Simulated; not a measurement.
# Cu-Rh-Cu stack of (111) layers: Migdal–Eliashberg transition temperature, part 2 of 2

Wanted: λ, ω_log and Tc of Cu-Rh-Cu stack of (111) layers. The cell shown first is a relaxed one, from steps not shown here.

DFT LDA, scalar-relativistic, plane waves, PAW; PAW set soft_1.

So far, coupling constant λ: step 2 (coupling and resistivity: q 3×3×1, k 9×9×1, scattering …) 0.896.

## (3) Coupling and resistivity: scattering mesh 24×24×1

The next rung changes the scattering mesh, which samples the Fermi surface.

Contents of input.yaml:

```yaml
crystal:
  lattice:
    - [2.5340658457, -2.7225e-06, 0.0]
    - [-1.2670305651, 2.1945667585, 0.0]
    - [0.0, 0.0, 32.5757230251]
  atoms:
    - { symbol: Cu, position: [0.0, 0.0, 0.1706540077] }
    - { symbol: Rh, position: [0.3333333333, 0.6666666667, 0.2361860086] }
    - { symbol: Cu, position: [0.6666666667, 0.3333333333, 0.3017180095] }
  periodic: [true, true, false]
kpoints:
  mp_grid: { grid: [9, 9, 1] }
hamiltonian:
  xc: lda
  pseudopotentials: { kind: paw, paw: { folder: soft_1 }, xc_functional: pbe }
scf:
  occupations: { method: methfessel_paxton, width: 0.2 }
output:
  eigenvalues: true
phonons:
  method: dfpt
  qmesh: [3, 3, 1]
  temperatures: { t_max: 1000, t_step: 50 }
  qpath:
    path:
      - [0.0, 0.0, 0.0]
      - [0.5, 0.0, 0.0]
      - [0.33333333, 0.33333333, 0.0]
      - [0.0, 0.0, 0.0]
    npoints: 10
  electrical_resistivity:
    mesh: [24, 24, 1]
    temperatures: [20.0, 50.0, 77.0, 100.0, 150.0, 200.0, 300.0, 400.0, 600.0, 800.0]
  superconductivity: { mesh: [24, 24, 1] }
```

Launch:

```console
> dft run input.yaml --threads 4 --pin off --max-ram 12288MiB --backend cpu --events-out ev --progress --plain --runs-dir out
```

Numbers of over 12 decimals in the logs are rounded to 6 here.

Log:

```text
[...]
Crystal: 3 atoms, lattice volume = 181.159 Å³
Basis set: ecut = 420 eV, 3571 PW (Γ), exchange–correlation on 36×36×450 points (8 copies of the dense FFT grid, shifted against one another)
Bands: 33, of which v1, the nominal top of the filled ones, is band 28 counted from 1 (27 counted from 0)
Symmetry: 12 space group operations
k-points: 12 of 81 (irreducible under 6 space group operations, time reversal used)
[...]
SCF iter   1: F=—  HF=-19391.812940 eV  |F-HF|=—  |Δ(HF+E_count)|=         —  Δρ=1.55e-1  dr2=3.73e1  ethr=3.10e-3  ⟨swp⟩=15.0  Hψ=3092  notcnv=0
[...]
SCF iter  15: F=-19388.491943 eV  HF=-19388.491943 eV  |F-HF|=1.74e-9  |Δ(HF+E_count)|=   3.38e-9  S|Δr|=    0.00e0  Δρ=5.27e-8  dr2=3.45e-12  ethr=1.00e-12  ⟨swp⟩=20.5  Hψ=3377  notcnv=0
SCF 1 converged in 15 iterations: F = -19388.491943 eV  dr2 = 3.45e-12
[...]
NSCF: frozen V_eff on 12 k-points
[...]
k-points: 12 of 81
SCF iter   1: F=—  HF=-19391.812940 eV  |F-HF|=—  |Δ(HF+E_count)|=         —  Δρ=1.55e-1  dr2=3.73e1  ethr=3.10e-3  ⟨swp⟩=15.0  Hψ=3092  notcnv=0
[...]
SCF iter  15: F=-19388.491943 eV  HF=-19388.491943 eV  |F-HF|=1.77e-9  |Δ(HF+E_count)|=   3.38e-9  S|Δr|=    0.00e0  Δρ=5.29e-8  dr2=3.45e-12  ethr=1.00e-12  ⟨swp⟩=4.7  Hψ=1254  notcnv=0
SCF 2 converged in 15 iterations: F = -19388.491943 eV  dr2 = 3.45e-12
[...]
SCF converged after 15 iterations
[...]
Free energy (F): -19388.491943 eV
[...]
Internal energy: -19388.500760 eV  (E = F + TS)
E sigma→0 (E₀):  -19388.494147 eV
Entropy (-TS):   0.008817 eV (2.939 meV/atom)
Fermi energy:    -5.536046 eV
[...]
--- Band table (eV; the first three rows and the last of 12) ---
  k-point 0: bands = [... 24 lower, -7.0817, -7.0323, -7.0323, -6.4969, -5.3010, -5.3010, -5.1431, -0.4307, ... 1 higher]
  k-point 1: bands = [... 24 lower, -7.2855, -7.1637, -6.9994, -6.1539, -5.7874, -5.3669, -3.7157, -0.0788, ... 1 higher]
  k-point 2: bands = [... 24 lower, -7.4224, -7.2512, -6.6627, -6.3027, -5.5247, -4.6041, -1.9239, 0.9595, ... 1 higher]
  k-point 11: bands = [... 24 lower, -6.6654, -6.6654, -5.6491, -0.1003, 0.1085, 0.1085, 0.4711, 1.8863, ... 1 higher]
[...]
ASR residual: 7.497e-5 → 0.000e0 eV/Å²; symmetrization residual: 3.076e-7 eV/Å²
[...]
ASR residual per site (eV/Å²): 4.04e-6 7.50e-5 4.02e-6
  Γ frequencies (cm⁻¹): 0.00 0.00 0.00 70.43 70.43 95.79 95.79 163.78 223.69
--- Phonons (arbitrary-q DFPT): 3 irreducible q on the 3×3×1 mesh ---
[...]
interpolated dispersion: 31 rows × 9 modes
[...]
--- Electrical resistivity: potentials and phonons of a 3×3×1 supercell ---
[...]
at the Fermi level of each mesh (of a tensor half of its trace):
[...]
24×24×1                     1.6816              3.4856    0.8670    1.4839           8.634
        12×12×1                     1.4709              3.5532    0.7023    1.1495           8.963
          6×6×1                     1.1212              2.9672    0.6458    1.0186           8.603
  resistivity on the deck's mesh, µΩ·cm:
[...]
20.00     9.8405e-1              no     9.8405e-1     9.8405e-1      0.0000e0        2.6185e0          1.0096e0
     50.00      9.5476e0              no      9.5476e0      9.5476e0      0.0000e0        1.7609e1          9.6198e0
     77.00      1.8600e1              no      1.8600e1      1.8600e1      0.0000e0        3.1742e1          1.9014e1
    100.00      2.6473e1              no      2.6473e1      2.6473e1      0.0000e0        4.3646e1          2.7205e1
    150.00      4.3351e1              no      4.3351e1      4.3351e1      0.0000e0        6.8689e1          4.4656e1
    200.00      5.9825e1              no      5.9825e1      5.9825e1      0.0000e0        9.2676e1          6.1544e1
    300.00      9.1508e1              no      9.1508e1      9.1508e1      0.0000e0        1.3794e2          9.3560e1
    400.00      1.2090e2              no      1.2090e2      1.2090e2      0.0000e0        1.7978e2          1.2253e2
    600.00      1.7287e2              no      1.7287e2      1.7287e2      0.0000e0        2.5511e2          1.7189e2
    800.00      2.1861e2              no      2.1861e2      2.1861e2      0.0000e0        3.2399e2          2.1411e2
  sheet resistance at 20 K: 3.021 Ω
[...]
sheet resistance at 50 K: 29.31 Ω
[...]
sheet resistance at 77 K: 57.10 Ω
[...]
sheet resistance at 100 K: 81.27 Ω
[...]
sheet resistance at 150 K: 133.1 Ω
[...]
sheet resistance at 200 K: 183.6 Ω
[...]
sheet resistance at 300 K: 280.9 Ω
[...]
sheet resistance at 400 K: 371.1 Ω
[...]
sheet resistance at 600 K: 530.7 Ω
[...]
sheet resistance at 800 K: 671.1 Ω
[...]
vibrations of 9 cells: unjudged by the run; compare a larger repeat
[...]
--- Superconductivity: potentials and phonons of a 3×3×1 supercell ---
           mesh         λ    ħω_log (meV)  μ* declared at (meV)
        24×24×1    0.8670           8.634               12.344
        12×12×1    0.7023           8.963               13.103
          6×6×1    0.6458           8.603               12.341
  λ by the species' shares of the modes' patterns: Cu 0.2770, Rh 0.5900
[...]
0.08      6.141         6.545         6.060         6.171         7.650         7.785          7.768
      0.10      5.488         5.813         5.304         5.404         6.951         7.085          7.063
      0.12      4.854         5.115         4.600         4.692         6.295         6.430          6.403
      0.13      4.546         4.779         4.268         4.357         5.984         6.119          6.089
      0.14      4.245         4.453         3.950         4.036         5.682         5.819          5.787
      0.16      3.662         3.827         3.354         3.437         5.112         5.253          5.216
      0.20      2.597         2.697         2.328         2.409         4.095         4.247          4.200
[...]
vibrations of 9 cells: unjudged by the run; compare a larger repeat
[...]
```

The job ended after 6.5 min (4 threads of Arm Neoverse V1, shared host; peak memory 4.7 GiB).

This step gave:

```
sheet resistance 300K                : 280.9 Ω/square, mean in the plane
resistivity at 300 K                 : 91.51 μΩ cm, mean of the axes, of the whole cell with its vacuum
coupling constant λ                  : 0.867
density of states at the Fermi level : 1.682 states/eV a spin and cell
log mean phonon energy ħω_log        : 8.634 meV
transport coupling constant λ_tr     : 1.484, 1.484, 0 (xx, yy, zz)
Drude plasma energy                  : 3.486, 3.486, 0 eV (xx, yy, zz), of the whole cell with its vacuum
second-moment phonon energy ħω₂      : 12.34 meV
```

Transition temperatures:

```tsv
μ*	McMillan Tc (K)	Allen–Dynes Tc (K)	isotropic Fermi-surface Tc (K)	isotropic full bandwidth Tc (K)	anisotropic Fermi-surface Tc (K)	anisotropic full bandwidth Tc (K)	anisotropic narrow window Tc (K)
0.08	6.14	6.55	6.06	6.17	7.65	7.79	7.77
0.1	5.49	5.81	5.3	5.4	6.95	7.08	7.06
0.12	4.85	5.12	4.6	4.69	6.3	6.43	6.4
0.13	4.55	4.78	4.27	4.36	5.98	6.12	6.09
0.14	4.24	4.45	3.95	4.04	5.68	5.82	5.79
0.16	3.66	3.83	3.35	3.44	5.11	5.25	5.22
0.2	2.6	2.7	2.33	2.41	4.09	4.25	4.2
```

For the coupling constant λ, step 2 gave 0.896; this run, with scattering mesh 24×24×1, gives 0.867 (-3 %).

## (4) Coupling and resistivity: q 3×3×1, k 12×12×1, scattering 24×24×1

The next rung changes the k mesh of the density and its response.

Changes to input.yaml since step 3:

```diff
@@ -11,3 +11,3 @@
 kpoints:
-  mp_grid: { grid: [9, 9, 1] }
+  mp_grid: { grid: [12, 12, 1] }
 hamiltonian:
```

The mesh is denser.

Log:

```text
[...]
Crystal: 3 atoms, lattice volume = 181.159 Å³
Basis set: ecut = 420 eV, 3571 PW (Γ), exchange–correlation on 36×36×450 points (8 copies of the dense FFT grid, shifted against one another)
Bands: 33, of which v1, the nominal top of the filled ones, is band 28 counted from 1 (27 counted from 0)
Symmetry: 12 space group operations
k-points: 19 of 144 (irreducible under 6 space group operations, time reversal used)
[...]
SCF iter   1: F=—  HF=-19391.804591 eV  |F-HF|=—  |Δ(HF+E_count)|=         —  Δρ=1.51e-1  dr2=3.53e1  ethr=3.10e-3  ⟨swp⟩=14.8  Hψ=4832  notcnv=0
[...]
SCF iter  16: F=-19388.484318 eV  HF=-19388.484318 eV  |F-HF|=1.13e-10  |Δ(HF+E_count)|=  1.31e-10  S|Δr|=    0.00e0  Δρ=3.95e-8  dr2=1.65e-12  ethr=1.00e-12  ⟨swp⟩=19.9  Hψ=4919  notcnv=0
SCF 1 converged in 16 iterations: F = -19388.484318 eV  dr2 = 1.65e-12
[...]
k-points: 19 of 144
SCF iter   1: F=—  HF=-19391.804591 eV  |F-HF|=—  |Δ(HF+E_count)|=         —  Δρ=1.51e-1  dr2=3.53e1  ethr=3.10e-3  ⟨swp⟩=14.8  Hψ=4832  notcnv=0
[...]
SCF iter  16: F=-19388.484318 eV  HF=-19388.484318 eV  |F-HF|=2.91e-11  |Δ(HF+E_count)|=  1.31e-10  S|Δr|=    0.00e0  Δρ=3.92e-8  dr2=1.61e-12  ethr=1.00e-12  ⟨swp⟩=4.1  Hψ=1802  notcnv=0
SCF 2 converged in 16 iterations: F = -19388.484318 eV  dr2 = 1.61e-12
[...]
SCF converged after 16 iterations
[...]
Free energy (F): -19388.484318 eV
[...]
Internal energy: -19388.496571 eV  (E = F + TS)
E sigma→0 (E₀):  -19388.487381 eV
Entropy (-TS):   0.012253 eV (4.084 meV/atom)
Fermi energy:    -5.355072 eV
[...]
--- Band table (eV; the first three rows and the last of 19) ---
  k-point 0: bands = [... 24 lower, -7.0342, -6.9645, -6.9645, -6.4518, -5.1340, -5.1340, -5.0895, -0.4219, ... 1 higher]
  k-point 1: bands = [... 24 lower, -7.1195, -7.0809, -6.9433, -6.0349, -5.8343, -5.1739, -4.0311, -0.2229, ... 1 higher]
  k-point 2: bands = [... 24 lower, -7.4118, -7.1664, -6.8307, -6.1894, -5.2793, -5.1873, -2.7738, 0.3688, ... 1 higher]
  k-point 18: bands = [... 24 lower, -6.5910, -6.5910, -5.5322, -0.0421, 0.1867, 0.1867, 0.5557, 1.9450, ... 1 higher]
[...]
ASR residual: 6.007e-5 → 0.000e0 eV/Å²; symmetrization residual: 1.192e-6 eV/Å²
[...]
ASR residual per site (eV/Å²): 5.81e-5 6.01e-5 5.80e-5
  Γ frequencies (cm⁻¹): 0.00 0.00 0.00 69.64 69.64 96.22 96.22 161.68 224.43
--- Phonons (arbitrary-q DFPT): 3 irreducible q on the 3×3×1 mesh ---
[...]
interpolated dispersion: 31 rows × 9 modes
[...]
--- Electrical resistivity: potentials and phonons of a 3×3×1 supercell ---
[...]
at the Fermi level of each mesh (of a tensor half of its trace):
[...]
24×24×1                     1.7282              3.4872    0.6352    1.0367          11.381
        12×12×1                     1.3329              3.4953    0.4638    0.6943          11.856
          6×6×1                     0.9045              2.9345    0.4336    0.6079          11.137
  resistivity on the deck's mesh, µΩ·cm:
[...]
20.00     3.3081e-1              no     3.3081e-1     3.3081e-1      0.0000e0       9.0835e-1         3.5073e-1
     50.00      5.5824e0              no      5.5824e0      5.5824e0      0.0000e0        9.9622e0          5.7495e0
     77.00      1.2200e1              no      1.2200e1      1.2200e1      0.0000e0        1.9589e1          1.2702e1
    100.00      1.8090e1              no      1.8090e1      1.8090e1      0.0000e0        2.7844e1          1.8906e1
    150.00      3.0689e1              no      3.0689e1      3.0689e1      0.0000e0        4.5295e1          3.2115e1
    200.00      4.2765e1              no      4.2765e1      4.2765e1      0.0000e0        6.1989e1          4.4692e1
    300.00      6.5634e1              no      6.5634e1      6.5634e1      0.0000e0        9.3637e1          6.8254e1
    400.00      8.6752e1              no      8.6752e1      8.6752e1      0.0000e0        1.2309e2          8.9640e1
    600.00      1.2411e2              no      1.2411e2      1.2411e2      0.0000e0        1.7611e2          1.2642e2
    800.00      1.5733e2              no      1.5733e2      1.5733e2      0.0000e0        2.2450e2          1.5842e2
  sheet resistance at 20 K: 1.016 Ω
[...]
sheet resistance at 50 K: 17.14 Ω
[...]
sheet resistance at 77 K: 37.45 Ω
[...]
sheet resistance at 100 K: 55.53 Ω
[...]
sheet resistance at 150 K: 94.21 Ω
[...]
sheet resistance at 200 K: 131.3 Ω
[...]
sheet resistance at 300 K: 201.5 Ω
[...]
sheet resistance at 400 K: 266.3 Ω
[...]
sheet resistance at 600 K: 381.0 Ω
[...]
sheet resistance at 800 K: 483.0 Ω
[...]
vibrations of 9 cells: unjudged by the run; compare a larger repeat
[...]
--- Superconductivity: potentials and phonons of a 3×3×1 supercell ---
           mesh         λ    ħω_log (meV)  μ* declared at (meV)
        24×24×1    0.6352          11.381               15.066
        12×12×1    0.4638          11.856               15.863
          6×6×1    0.4336          11.137               14.806
  λ by the species' shares of the modes' patterns: Cu 0.2377, Rh 0.3975
[...]
0.08      4.279         4.443         4.083         4.081         5.758         5.840          5.827
      0.10      3.565         3.689         3.319         3.322         4.998         5.085          5.066
      0.12      2.906         2.998         2.643         2.647         4.306         4.394          4.369
      0.13      2.599         2.678         2.339         2.342         3.986         4.072          4.044
      0.14      2.308         2.375         2.056         2.059         3.682         3.767          3.735
      0.16      1.777         1.825         1.558         1.557         3.124         3.203          3.166
      0.20      0.932         0.953         0.809         0.800         2.196         2.258          2.213
[...]
vibrations of 9 cells: unjudged by the run; compare a larger repeat
[...]
```

It took 8.6 min on 4 threads; peak memory 2 GiB.

Numbers from this step:

```
zero point energy                                 : 0.08821 eV/cell
highest frequency, solved or plainly interpolated : 308.2 cm⁻¹
sheet resistance 300K                             : 201.5 Ω/square, mean in the plane
resistivity at 300 K                              : 65.63 μΩ cm, mean of the axes, of the whole cell with its vacuum
coupling constant λ                               : 0.6352
density of states at the Fermi level              : 1.728 states/eV a spin and cell
log mean phonon energy ħω_log                     : 11.38 meV
transport coupling constant λ_tr                  : 1.037, 1.037, 0 (xx, yy, zz)
Drude plasma energy                               : 3.487, 3.487, 0 eV (xx, yy, zz), of the whole cell with its vacuum
second-moment phonon energy ħω₂                   : 15.07 meV
```

Transition temperatures:

```tsv
μ*	McMillan Tc (K)	Allen–Dynes Tc (K)	isotropic Fermi-surface Tc (K)	isotropic full bandwidth Tc (K)	anisotropic Fermi-surface Tc (K)	anisotropic full bandwidth Tc (K)	anisotropic narrow window Tc (K)
0.08	4.28	4.44	4.08	4.08	5.76	5.84	5.83
0.1	3.56	3.69	3.32	3.32	5	5.09	5.07
0.12	2.91	3	2.64	2.65	4.31	4.39	4.37
0.13	2.6	2.68	2.34	2.34	3.99	4.07	4.04
0.14	2.31	2.38	2.06	2.06	3.68	3.77	3.74
0.16	1.78	1.82	1.56	1.56	3.12	3.2	3.17
0.2	0.932	0.953	0.809	0.8	2.2	2.26	2.21
```

The Eliashberg function α²F has structure finer than the step of the table below, so its rows give means over 1 meV, whole bins alone (the curve runs from 0.149 to 38.1 meV). Peaks (meV: height): α²F 8.8: 4.38; α²F tr 8.8: 7.93.

Table of Eliashberg function α²F by phonon energy; means over each step:

```tsv
phonon energy (meV)	α²F	α²F tr
1	1.9e-4	1.3e-4
2	8.1e-4	3.9e-4
3	0.00236	0.00142
4	0.00489	0.00435
5	0.00983	0.0107
6	0.0188	0.0235
7	0.0367	0.0630
8	0.274	0.517
9	1.50	2.71
10	0.0117	0.00833
11	0.0112	0.00989
12	0.0141	0.0124
13	0.0226	0.0179
14	0.0361	0.0273
15	0.0665	0.0494
16	0.0865	0.0674
17	0.108	0.0910
18	0.180	0.184
19	0.277	0.387
20	0.0934	0.149
21	0.0442	0.0666
22	0.0435	0.0508
23	0.0829	0.0844
24	0.106	0.144
25	0.0990	0.167
26	0.183	0.311
27	0.0975	0.143
28	0.0483	0.0755
29	0.0436	0.0701
30	0.0382	0.0563
31	0.0335	0.0438
32	0.0357	0.0403
33	0.0574	0.0873
34	0.103	0.168
35	0.109	0.204
36	0.0764	0.168
37	0.0916	0.157
```

The Eliashberg function α²F has structure finer than the step of the table below, so its rows give means over 2 meV, whole bins alone (the curve runs from 0.149 to 38.1 meV). Peaks (meV: height): α²F 8.8: 4.38; Cu 8.8: 1.01, 19.0: 0.321, 25.8: 0.153; Rh 8.8: 3.37.

Eliashberg function α²F against phonon energy; means over each step:

```tsv
phonon energy (meV)	α²F	Cu	Rh
2	9.6e-4	5.6e-4	4.1e-4
4	0.00519	0.00294	0.00227
6	0.0195	0.0102	0.00929
8	0.780	0.200	0.580
10	0.125	0.0364	0.0890
12	0.0150	0.0123	0.00264
14	0.0378	0.0262	0.0116
16	0.0877	0.0632	0.0245
18	0.198	0.164	0.0348
20	0.119	0.0989	0.0197
22	0.0477	0.0300	0.0177
24	0.101	0.0604	0.0408
26	0.150	0.0944	0.0557
28	0.0516	0.0109	0.0407
30	0.0380	0.00498	0.0331
32	0.0388	0.00391	0.0349
34	0.101	0.00823	0.0925
36	0.0811	0.00550	0.0755
```

Anisotropic full-bandwidth solution, weighted at the Fermi level. Gaps:

```tsv
mu*	T (K)	mean gap (meV)	5 % (meV)	95 % (meV)	mean Z
0.1	1.27	0.648	0.321	1.13	1.61
0.1	2.54	0.61	0.301	1.06	1.61
0.1	3.81	0.488	0.24	0.827	1.61
0.1	4.58	0.33	0.162	0.551	1.62
0.13	1.02	0.498	0.217	0.903	1.61
0.13	2.04	0.467	0.203	0.839	1.61
0.13	3.05	0.373	0.161	0.655	1.62
0.13	3.67	0.252	0.109	0.435	1.62
0.16	0.801	0.375	0.138	0.706	1.62
0.16	1.6	0.351	0.129	0.654	1.62
0.16	2.4	0.279	0.103	0.509	1.62
0.16	2.88	0.188	0.0693	0.338	1.62
```

Table of dTc/da2F by phonon energy:

```tsv
phonon energy (meV)	dTc/da2F (K/meV)
1	-
2	5.14
3	4.78
4	4.33
5	3.92
6	3.57
7	3.26
8	3.00
9	2.77
10	2.57
11	2.40
12	2.24
13	2.11
14	1.98
15	1.87
16	1.77
17	1.68
18	1.59
19	1.52
20	1.44
21	1.37
22	1.32
23	1.26
24	1.21
25	1.16
26	1.11
27	1.07
28	1.03
29	0.993
30	0.957
31	0.924
32	0.894
33	0.864
34	0.836
35	0.809
36	0.783
37	0.760
38	0.737
```

Share of the Fermi-level states against lambda of a state:

```tsv
lambda of a state	share of the Fermi-level states
0.279	0.0957
0.384	0.0442
0.490	0.644
0.595	0.0065
0.700	0.0179
0.806	0.0364
0.911	0
1.020	0.0019
1.120	0.045
1.230	0.0422
1.330	0.0022
1.440	0.0018
1.540	0.0019
1.650	0.0192
1.750	0.0083
1.860	0.0061
1.960	0.0265
2.070	0
2.180	0
2.280	0
2.390	0
2.490	0
2.600	0
2.700	1.0e-4
```

Against step 3 (now k-mesh 12×12×1), the coupling constant λ goes from 0.867 to 0.635 (-27 %), the free energy moves by +2.5 meV an atom and the log mean phonon energy ħω_log goes from 8.63 meV to 11.4 meV. The coupling constant λ is not yet settled against the k-mesh.

## (5) What came out

```yaml
meshes: q 3×3×1, k 12×12×1, scattering 24×24×1
coupling_constant_lambda: 0.635
log_mean_phonon_energy_omega_log: 11.4 meV
allen_dynes_tc_at_mu_star_0p1: 3.69 K
allen_dynes_tc_at_mu_star_0p13: 2.68 K
anisotropic_eliashberg_tc_at_mu_star_0p1: 5.09 K
anisotropic_eliashberg_tc_at_mu_star_0p13: 4.07 K
```

In the last run (LDA, q 3×3×1, k 12×12×1, scattering 24×24×1), with λ = 0.64 and ħω_log = 11.4 meV, Tc at μ* = 0.13 is 2.6 K by McMillan's formula, 2.7 K by Allen and Dynes's and 4.1 K by the anisotropic Eliashberg equations. Raising μ* from 0.10 to 0.16 lowers the Allen–Dynes value from 3.7 to 1.8 K. The mean gap at a quarter of Tc gives 2Δ/k_B Tc = 2.84, against 3.53 in weak-coupling theory. The gap spreads from 0.22 to 0.90 meV over nine tenths of the Fermi surface. By the run's own test λ is not converged in the fine mesh: it moves by 27 % between the two finest. The run's transport test calls it not converged in the mesh; ρ(300 K) moves by 27 % in the component that moves most. In 3 of the runs shown, the last among them, the self-energy step met imaginary modes and the program fell back to plain Fourier phonons, a sign of a lattice near an instability that the q mesh may not hold. Over the runs, λ takes the values 0.896, 0.867 and 0.635, in the order shown. The structure is a hand-built model. μ* is a typed number, phonons are harmonic, and spin fluctuations are left out; at μ* = 0.13 McMillan's formula turns 1 % in λ into about 3.4 % in Tc.

[Logs are printed without paths, hosts, clocks, repeated set-up lines and the standing remarks that a program may print on its own settings, such as how far it seeks lower states.]

[Hosts, paths, dates, database ids (printed as entryN), source tags and the programs' standing remarks are cut or masked in the printed files.]
